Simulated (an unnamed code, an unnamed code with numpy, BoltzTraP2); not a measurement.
# Strain and the band edges of CsRbBr2 (invented, alpha-NaFeO2 type), part 2 of 2

Wanted: volume and shear deformation potentials of CsRbBr2 (invented, alpha-NaFeO2 type), with elastic constants from the same runs. The cell was relaxed beforehand at this level; its volume lies 3.8 % under that of the starting entry.

unnamed code; DFT PBEsol, scalar-relativistic, plane waves, PAW.

So far. Step 5 (Strained cell: uniform, -0.5 %): The pressure is 0.21 GPa.

**8. Strained cell: along z, +0.5 %**

A stretch along z gives the potentials and stresses for that axis.

The cell differs from the one that the last finished run ended in (a 8.605 → 8.647 Å, b 8.605 → 8.647 Å, c 8.608 → 8.647 Å).

input.yaml reads:

```yaml
crystal:
  lattice:
    - [2.4792448201, 1.431392829, 8.159074039]
    - [-2.4792448201, 1.431392829, 8.159074039]
    - [0.0, -2.8627851638, 8.1590741266]
  atoms:
    - { symbol: Rb, position: [1.0, 0.0, 0.0] }
    - { symbol: Cs, position: [0.5, 0.5, 0.5] }
    - { symbol: Br, position: [0.2545514716, 0.2545514716, 0.2545514716] }
    - { symbol: Br, position: [0.7454485284, 0.7454485284, 0.7454485284] }
kpoints:
  mp_grid: { grid: [6, 6, 6] }
hamiltonian:
  xc: pbesol
scf:
  occupations: { method: gaussian, width: 0.01 }
  n_extra_bands: 7
output:
  forces: true
  stress: true
  eigenvalues: true
  eigenstates: { kpoints: [[0.0, 0.0, 0.0], [0.0, 0.0, 0.0]] }
  write_potential: true
  volumetric_format: npy
relax:
  adjacent_minimum: "off"
  f_tol: 0.002
  max_steps: 30
```

On the command line:

```console
$ dft run input.yaml --threads 2 --pin off --max-ram 5120MiB --backend cpu --events-out ev --progress --plain --runs-dir out
```

Numbers of over 12 decimals in the logs are rounded to 6 here.

Log:

```text
[...]
Crystal: 4 atoms, lattice volume = 173.728 Å³
Basis set: ecut = 420 eV, 3393 PW (Γ), FFT grids on a1−a2, a2, −a2+a3, exchange–correlation on 72×120×72 points (8 copies of the dense FFT grid, shifted against one another)
Bands: 23, of which v1, the nominal top of the filled ones, is band 16 counted from 1 (15 counted from 0)
Symmetry: 12 space group operations
[...]
--- Relaxed structure (2 steps of the walk, 2 accepted, 0 SCFs on fresh bases) ---
  F+E_penalty+E_count = -14282.77986859 eV   max|allowed force component| = 8.777e-4 eV/Å
  atoms:
    - { symbol: Rb, position: [1.000000, 0.0, 0.0] }
    - { symbol: Cs, position: [0.500000, 0.500000, 0.5] }
    - { symbol: Br, position: [0.254518, 0.254518, 0.254518] }
    - { symbol: Br, position: [0.745482, 0.745482, 0.745482] }
[key lines of the parts left out:]
SCF converged after 4 iterations
Free energy (F): -14282.779869 eV
Fermi energy:    3.386797 eV
P = ⅓ Tr σ = -0.0634 GPa (-0.634 kbar)
```

Elapsed: 5.4 s, on 2 threads of Intel Xeon Platinum 8488C (Sapphire Rapids), shared host; peak memory 0.56 GiB; 10 s of CPU time.

From the run's Fermi level; bands 1 to 16 are filled. Levels at the listed points:

```csv
k1,k2,k3,band 14 (eV),band 15 (eV),band 16 (eV),band 17 (eV),band 18 (eV),band 19 (eV)
0,0,0,-2.135,-2.135,-2.127,2.127,4.274,4.6
0,0,0,-2.135,-2.135,-2.127,2.127,4.274,4.6
```

**9. Strained cell: along z, -0.5 %**

The opposite sign, so that central differences cancel the even orders.

The cell differs from the one that the last finished run ended in (a 8.647 → 8.570 Å, b 8.647 → 8.570 Å, c 8.647 → 8.570 Å, α 33.3 → 33.6°, β 33.3 → 33.6°, γ 33.3 → 33.6°).

input.yaml: that of step 8 with these lines changed.

```diff
@@ -2,5 +2,5 @@
   lattice:
-    - [2.4792448201, 1.431392829, 8.159074039]
-    - [-2.4792448201, 1.431392829, 8.159074039]
-    - [0.0, -2.8627851638, 8.1590741266]
+    - [2.4792448201, 1.431392829, 8.0778892227]
+    - [-2.4792448201, 1.431392829, 8.0778892227]
+    - [0.0, -2.8627851638, 8.0778893094]
   atoms:
```

Log:

```text
[...]
Crystal: 4 atoms, lattice volume = 172.000 Å³
Basis set: ecut = 420 eV, 3381 PW (Γ), FFT grids on a1−a2, a2, −a2+a3, exchange–correlation on 72×120×72 points (8 copies of the dense FFT grid, shifted against one another)
Bands: 23, of which v1, the nominal top of the filled ones, is band 16 counted from 1 (15 counted from 0)
Symmetry: 12 space group operations
[...]
--- Relaxed structure (2 steps of the walk, 2 accepted, 0 SCFs on fresh bases) ---
  F+E_penalty+E_count = -14282.77979110 eV   max|allowed force component| = 9.015e-4 eV/Å
  atoms:
    - { symbol: Rb, position: [1.0, 0.0, 0.0] }
    - { symbol: Cs, position: [0.500000, 0.500000, 0.5] }
    - { symbol: Br, position: [0.254588, 0.254588, 0.254588] }
    - { symbol: Br, position: [0.745412, 0.745412, 0.745412] }
[key lines of the parts left out:]
SCF converged after 4 iterations
Free energy (F): -14282.779791 eV
Fermi energy:    3.469983 eV
P = ⅓ Tr σ = 0.0693 GPa (0.693 kbar)
```

The job ended after 5.3 s (2 threads; peak memory 0.56 GiB; 10 s of CPU time).

From the run's Fermi level; bands 1 to 16 are filled. Levels at the listed points:

```csv
k1,k2,k3,band 14 (eV),band 15 (eV),band 16 (eV),band 17 (eV),band 18 (eV),band 19 (eV)
0,0,0,-2.155,-2.155,-2.135,2.135,4.305,4.566
0,0,0,-2.155,-2.155,-2.135,2.135,4.305,4.566
```

**10. Deformation potentials**

Levels of different cells share no zero. Differences between bands need none; single edges are taken against a deep semicore band.

This step: DFT PBEsol, scalar-relativistic, plane waves, PAW (unnamed code with numpy post-processing).

This step gave:

```yaml
modulus_for_uniform_scaling_voigt: 13.2 GPa
conduction_volume_potential: 0.117 eV, from the deepest semicore band
valence_volume_potential: 2.346 eV, from the deepest semicore band
longitudinal_constants: 21, 21, 18.1 GPa, along x, y and z of the run's Cartesian frame, ions relaxed
bulk_modulus: 13.2 GPa
volume_deformation_potential_of_the_gap: -2.229 eV, dE_gap/dlnV
pressure_coefficient_of_the_gap: 169.5 meV/GPa
```

Central differences at +-0.005; hydro per unit volume strain; mean over a degenerate set; potential at the nuclei: smooth potential under a Gaussian of 0.2 Å, mean over atoms; neither reference gives absolute potentials; axial rows are left out, since a level close to the edge can cross it under strain. Deformation, by row:

```csv
strain,band,point,kx (Å⁻¹),ky (Å⁻¹),kz (Å⁻¹),"dE/d(strain), from the electrostatic potential at the nuclei (eV)",the same from the deepest semicore band (eV),lowest branch less the mean (eV),highest branch less the mean (eV)
hydro,conduction,Γ,0,0,0,-,0.117,-,-
hydro,valence,Γ,0,0,0,-,2.346,-,-
```

One per cent more volume, by uniform scaling, moves the gap of 4.26 eV by -22 meV.

**11. Outcome**

```
modulus for uniform scaling (Voigt)     : 13.2 GPa
conduction volume potential             : 0.117 eV, from the deepest semicore band
valence volume potential                : 2.346 eV, from the deepest semicore band
longitudinal constants                  : 21, 21, 18.1 GPa, along x, y and z of the run's Cartesian frame, ions relaxed
bulk modulus                            : 13.2 GPa
volume deformation potential of the gap : -2.229 eV, dE_gap/dlnV
pressure coefficient of the gap         : 169.5 meV/GPa
```

What this shows: The gap changes by -2.23 eV per unit of uniform volume strain, and by 170 meV per GPa of hydrostatic pressure. Uniform shrinking of the cell opens the gap. Differences between bands need no reference. Shifts of a single edge depend on the reference, and the one used here is not absolute. Spin–orbit coupling is left out, which can shift and split bands of the heavier elements. The structure was built on a prototype and is not known to exist; its stability against other structures was not tested. Principal masses come from a fit over all directions and scatter against single directions by up to about 15 % where the bands are not parabolic.

[Launcher and loader lines and one remark on files are left out of these logs.]

[Logs are printed without paths, hosts, clocks, repeated set-up lines and the standing remarks that a program may print on its own settings, such as how far it seeks lower states.]

[Hosts, paths, dates, database ids (printed as entryN), source tags and the programs' standing remarks are cut or masked in the printed files.]
